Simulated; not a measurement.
# B on Ir(100): change of the work function, part 6 of 6

Aim: the work function of Ir(100) at several coverages of B (hollow site), and the dipole that each adsorbate carries.

Plane-wave DFT, PBE, built-in PAW (the session's first sound run).

So far, work function, upper face (eV): step 2 (the clean slab, PBE) 5.56; step 8 (the 0.25 ML cell at another level of theory, cutoff 720 eV, functional PBE, PBE JTH) 5.69; step 9 (the 0.25 ML cell at another level of theory, cutoff 1116 eV, functional PBE, PBE norm-conserving) 5.68; step 10 (the 0.25 ML cell at another level of theory, cutoff 420 eV, functional LDA) 6.01; step 12 (a changed input: basis.ecutrho_ratio = 6, PBE) 3.94.

**13. The same run with other settings**

System of this step: Ir(100). The cell holds 4 atoms: 4 Ir. Cell: a = 2.715 Å, b = 2.715 Å, c = 23.760 Å, α = 90.0°, β = 90.0°, γ = 90.0°. Vacuum lies along c.

Another changed input: it repeats the earlier run at 0 ML with scf.eigensolver.kind to davidson and basis.precision to f64.

Input file input.yaml:

```yaml
crystal:
  lattice:
    - [2.7152900398, 0.0, 0.0]
    - [0.0, 2.7152900398, 0.0]
    - [0.0, 0.0, 23.76]
  atoms:
    - { symbol: Ir, position: [0.5, 0.5, 0.3787878788] }
    - { symbol: Ir, position: [0.0, 0.0, 0.4595959596] }
    - { symbol: Ir, position: [0.5, 0.5, 0.5404040404] }
    - { symbol: Ir, position: [0.0, 0.0, 0.6212121212] }
kpoints:
  mp_grid: { grid: [11, 11, 1] }
hamiltonian:
  xc: pbe
scf:
  occupations: { method: fermi_dirac, width: 0.1 }
  convergence: { dr2_threshold: 1.0e-08 }
  eigensolver: { kind: davidson }
efield:
  axis: 3
  dipole_correction: true
  ramp_position: 0.97
  ramp_width: 0.06
relax:
  f_tol: 0.02
  max_steps: 60
  constraints: [{ sites: [0, 1] }]
output:
  write_potential: true
  write_density: true
  volumetric_format: npy
basis:
  precision: f64
```

Command:

```console
dft run input.yaml --threads 4 --pin off --max-ram 12288MiB --backend cpu --events-out ev --progress --plain --runs-dir out
```

Numbers of over 12 decimals in the logs are rounded to 6 here.

The program printed:

```text
[...]
Crystal: 4 atoms, lattice volume = 175.178 Å³
Basis set: ecut = 420 eV, 3491 PW (Γ), exchange–correlation on 40×40×320 points (8 copies of the dense FFT grid, shifted against one another)
Bands: 41, of which v1, the nominal top of the filled ones, is band 34 counted from 1 (33 counted from 0)
Symmetry: 8 space group operations
k-points: 21 of 121
[...]
SCF iter   1: F=—  HF=-47738.583922 eV  |F-HF|=—  |Δ(HF+E_count)|=         —  Δρ=7.03e-3  dr2=6.49e-1  ethr=1.77e-3  p=0.000 e·Å  D=3.95e-14 V/Å  ΔV_dip=-0.00 eV  dr2_dipole=1.08e-9  V_vac-E_F(+/−)=5.13/5.13 eV  ⟨swp⟩=8.2  Hψ=3386  notcnv=0
[...]
SCF iter   9: F=-47738.560162 eV  HF=-47738.560161 eV  |F-HF|=1.79e-8  |Δ(HF+E_count)|=   5.88e-8  Δρ=1.48e-6  dr2=4.26e-9  ethr=3.57e-11  p=0.000 e·Å  D=3.28e-8 V/Å  ΔV_dip=-0.00 eV  dr2_dipole=3.69e-14  V_vac-E_F(+/−)=5.55/5.55 eV  ⟨swp⟩=3.1  Hψ=2004  notcnv=0
SCF 1 converged in 9 iterations: F = -47738.560162 eV  dr2 = 4.26e-9
  Residual-converged pass: ⟨swp⟩=8.3  Hψ=4738  notcnv=0  max |occ|·‖R‖ = 9.7e-9 eV (tolerance 1.0e-8 eV)  dr2=4.37e-9  dr2_onsite=5.57e-11  max |Δocc| = 1.6e-8
[...]
relax step   1: F+E_penalty+E_count = -47738.56016151 eV  Δ(F+E_penalty+E_count) = +0.000e0 eV  max|allowed force component| = 8.575e-1 eV/Å  Δτ_max = 0.0000 Å  (9 SCF iters, accepted)
[...]
SCF iter   8: F=-47738.568868 eV  HF=-47738.568868 eV  |F-HF|=3.64e-8  |Δ(HF+E_count)|=   4.76e-9  Δρ=2.01e-6  dr2=9.15e-9  ethr=2.29e-10  p=0.000 e·Å  D=5.13e-4 V/Å  ΔV_dip=-0.01 eV  dr2_dipole=1.67e-12  V_vac-E_F(+/−)=5.57/5.58 eV  ⟨swp⟩=3.0  Hψ=2024  notcnv=0
SCF 2 converged in 8 iterations: F = -47738.568868 eV  dr2 = 9.15e-9
[...]
relax step   2: F+E_penalty+E_count = -47738.56886788 eV  Δ(F+E_penalty+E_count) = -8.706e-3 eV  max|allowed force component| = 6.937e-1 eV/Å  Δτ_max = 0.0745 Å  (8 SCF iters, accepted)
SCF iter   1: F=—  HF=-47738.587111 eV  |F-HF|=—  |Δ(HF+E_count)|=         —  Δρ=2.52e-3  dr2=6.72e-2  ethr=5.01e-4  p=0.000 e·Å  D=5.13e-4 V/Å  ΔV_dip=-0.01 eV  dr2_dipole=2.05e-2  V_vac-E_F(+/−)=5.58/5.60 eV  ⟨swp⟩=3.2  Hψ=2054  notcnv=0  defer=1
[...]
SCF iter   8: F=-47738.585293 eV  HF=-47738.585293 eV  |F-HF|=2.49e-8  |Δ(HF+E_count)|=   1.52e-8  Δρ=1.02e-6  dr2=2.52e-9  ethr=5.07e-11  p=0.000 e·Å  D=4.75e-4 V/Å  ΔV_dip=-0.01 eV  dr2_dipole=2.20e-10  V_vac-E_F(+/−)=5.56/5.57 eV  ⟨swp⟩=3.0  Hψ=1965  notcnv=0
SCF 3 converged in 8 iterations: F = -47738.585293 eV  dr2 = 2.52e-9
[...]
relax step   3: F+E_penalty+E_count = -47738.58529310 eV  Δ(F+E_penalty+E_count) = -1.643e-2 eV  max|allowed force component| = 3.402e-2 eV/Å  Δτ_max = 0.0287 Å  (8 SCF iters, accepted)
[...]
relax step   4: F+E_penalty+E_count = -47738.58520071 eV  Δ(F+E_penalty+E_count) = +9.239e-5 eV  max|allowed force component| = 2.848e-2 eV/Å  Δτ_max = 0.0091 Å  (7 SCF iters, rejected (line search))
SCF iter   1: F=—  HF=-47738.585354 eV  |F-HF|=—  |Δ(HF+E_count)|=         —  Δρ=3.71e-4  dr2=1.22e-3  ethr=1.35e-5  p=0.000 e·Å  D=5.00e-4 V/Å  ΔV_dip=-0.01 eV  dr2_dipole=4.10e-4  V_vac-E_F(+/−)=5.56/5.57 eV  ⟨swp⟩=3.1  Hψ=2022  notcnv=0
[...]
SCF iter   6: F=-47738.585351 eV  HF=-47738.585351 eV  |F-HF|=2.44e-8  |Δ(HF+E_count)|=   1.67e-7  Δρ=1.19e-6  dr2=5.01e-9  ethr=4.08e-11  p=0.000 e·Å  D=4.75e-4 V/Å  ΔV_dip=-0.01 eV  dr2_dipole=1.21e-10  V_vac-E_F(+/−)=5.56/5.57 eV  ⟨swp⟩=3.0  Hψ=1690  notcnv=0
SCF 5 converged in 6 iterations: F = -47738.585351 eV  dr2 = 5.01e-9
[...]
relax step   5: F+E_penalty+E_count = -47738.58535135 eV  Δ(F+E_penalty+E_count) = -5.825e-5 eV  max|allowed force component| = 3.120e-4 eV/Å  Δτ_max = 0.0035 Å  (6 SCF iters, accepted)
[...]
SCF converged after 6 iterations
Free energy (F): -47738.585351 eV
[...]
Internal energy: -47738.399720 eV  (E = F + TS)
E sigma→0 (E₀):  -47738.492536 eV
Entropy (-TS):   -0.185631 eV (-46.408 meV/atom)
Fermi energy:    4.533012 eV
Dipole field:    D = 0.000460 V/Å  (p = 0.000446 e·Å, saw-weighted, corrected)
Work function:   Φ+ = 5.5621 eV   Φ− = 5.5731 eV
[...]
--- Forces (eV/Å), atoms counted from 1 ---
  atom   1  Ir     0.00000000     0.00000000     0.62767325
  atom   2  Ir    -0.00000000     0.00000000    -0.62707074
  atom   3  Ir     0.00000000     0.00000000    -0.00031199
  atom   4  Ir    -0.00000000     0.00000000    -0.00026512
  max |Σ_I F_I| component: 2.54e-5 eV/Å
--- Band table (eV; the first three rows and the last of 21) ---
  k-point 0: bands = [... 30 lower, 3.1853, 3.6896, 4.3762, 4.4576, 4.4576, 4.6555, 5.3321, 5.5797, ... 3 higher]
  k-point 1: bands = [... 30 lower, 3.2180, 3.5807, 3.6199, 3.8227, 4.5950, 4.8457, 5.0581, 5.4072, ... 3 higher]
  k-point 2: bands = [... 30 lower, 3.1187, 3.3343, 3.3944, 3.4710, 4.3844, 4.6736, 4.7374, 5.3763, ... 3 higher]
  k-point 20: bands = [... 30 lower, 4.9491, 5.0186, 5.5535, 5.8361, 6.3439, 6.5302, 7.4516, 8.8027, ... 3 higher]
--- Relaxed structure (5 steps of the walk, 4 accepted, 0 SCFs on fresh bases) ---
  F+E_penalty+E_count = -47738.58535135 eV   max|allowed force component| = 3.120e-4 eV/Å
  atoms:
    - { symbol: Ir, position: [0.5, 0.5, 0.3787878788] }
    - { symbol: Ir, position: [0.0, 0.0, 0.4595959596] }
    - { symbol: Ir, position: [0.5, 0.5, 0.542406] }
    - { symbol: Ir, position: [0, 0.0, 0.620517] }
```

It took 28 s on 4 threads of Arm Neoverse V1, shared host; peak memory 0.47 GiB.

Relaxation path:

```
step  energy less that of the first step (eV)  largest force component (eV/Å)
   1                                   0.0000                          0.8575
   2                                  -0.0087                          0.6937
   3                                  -0.0251                          0.0340
   4                                  -0.0250                          0.0285
   5                                  -0.0252                          0.0003
```

Relaxation step 4 was tried and not accepted.

The run keeps the 8 symmetry operations that it works with, so distortions that break them were not tested.

The atoms that moved most (Å):

```
atom     dx     dy      dz  length
 Ir3  0.000  0.000   0.048   0.048
 Ir4  0.000  0.000  -0.017   0.017
```

Final coordinates:

```
Ir
1.0
     2.71529    0.00000    0.00000
     0.00000    2.71529    0.00000
     0.00000    0.00000   23.76000
Ir
4
Direct
  0.50000 0.50000 0.37879
  0.00000 0.00000 0.45960
  0.50000 0.50000 0.54241
  0.00000 0.00000 0.62052
```

This step gave:

```
energy at zero smearing   : -47738.4925 eV
work function, upper face : 5.562 eV
dipole along the normal   : 4.46e-4 e·Å
```

```
                      quantity  this run  earlier run  difference
work function, upper face (eV)     5.562        5.562     -1.5e-4
 dipole along the normal (e·Å)   4.46e-4      4.34e-4      1.2e-5
```

Nothing in the table moves by 0.01 in its unit (for the dipole 0.5 % and 5e-5 e·Å). The run took 38 SCF cycles against 39.

From the first step to the last the energy fell by 0.025 eV, and the largest move was 0.048 Å (Ir3).

**14. Results**

```
work function of the clean face                        : 5.56 eV
work function at 0.11 ML                               : 5.62 eV
work function at 0.25 ML                               : 5.69 eV
work function at 0.5 ML                                : 5.52 eV
work function at 1 ML                                  : 3.94 eV
dipole per adsorbate at 0.11 ML, positive end outwards : -0.13 D
```

In words: At the lowest coverage B changes the work function of Ir(100) by under 0.15 eV, within the error of so thin a slab; the largest change, -1.62 eV, comes at higher coverage. The slab has 4 layers, at the tabulated experimental lattice constant, one starting site was run, and quantum-size effects of a slab this thin can reach one or two tenths of an eV.

[Logs are printed without paths, hosts, clocks, repeated set-up lines and the standing remarks that a program may print on its own settings, such as how far it seeks lower states.]

[Hosts, paths, dates, database ids (printed as entryN), source tags and the programs' standing remarks are cut or masked in the printed files.]

[Maps of the electrostatic potential energy from the program leave out the sawtooth potential of an applied field or a dipole correction, so their vacuum need not be flat; planar profiles and work functions include it.]
